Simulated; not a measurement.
# Calculated records

BiN (model cell, started as rocksalt type): relaxing the cell for a phonon run. The structure is cubic, space group Fm-3m (No. 225). Conventional cell: a = 5.082 Å, b = 5.082 Å, c = 5.082 Å, α = 90.00°, β = 90.00°, γ = 90.00°. Bi has 6 N at 2.54 Å nearest. N has 6 Bi at 2.54 Å nearest. Farther neighbours and most contacts between anions are not listed. The calculation used DFT PBEsol, scalar-relativistic, plane waves, PAW, with cutoff 420 eV, 12×12×12 k-mesh, Gaussian occupations, smearing width 0.02 eV in one of its runs. The space group after relaxation (within 0.01 Å) is Fm-3m. The lattice constant a is 5.082 Å, the lattice constant b is 5.082 Å and the lattice constant c is 5.082 Å. The volume per atom is 16.4 Å³. The gap on the k-mesh is 0.195 eV. It took 4 runs, 7.9 s in all on 4 threads of Arm Neoverse V1, shared host (the runs of this entry). The forces vanish by symmetry and the pressure is 0.000 GPa, within the tolerances set. The cell now holds 16.40 Å³/atom. The relaxation keeps the symmetry of its start, so it says nothing on stability against lower symmetry. The structure was built from a prototype and need not be the compound's stable phase. Spin-orbit coupling is left out, which can matter for the heavy elements here. The starting cell was built on a prototype and not taken from a measurement, so the phase need not exist.

[Hosts, paths, dates, database ids (printed as entryN), source tags and the programs' standing remarks are cut or masked in the printed files.]
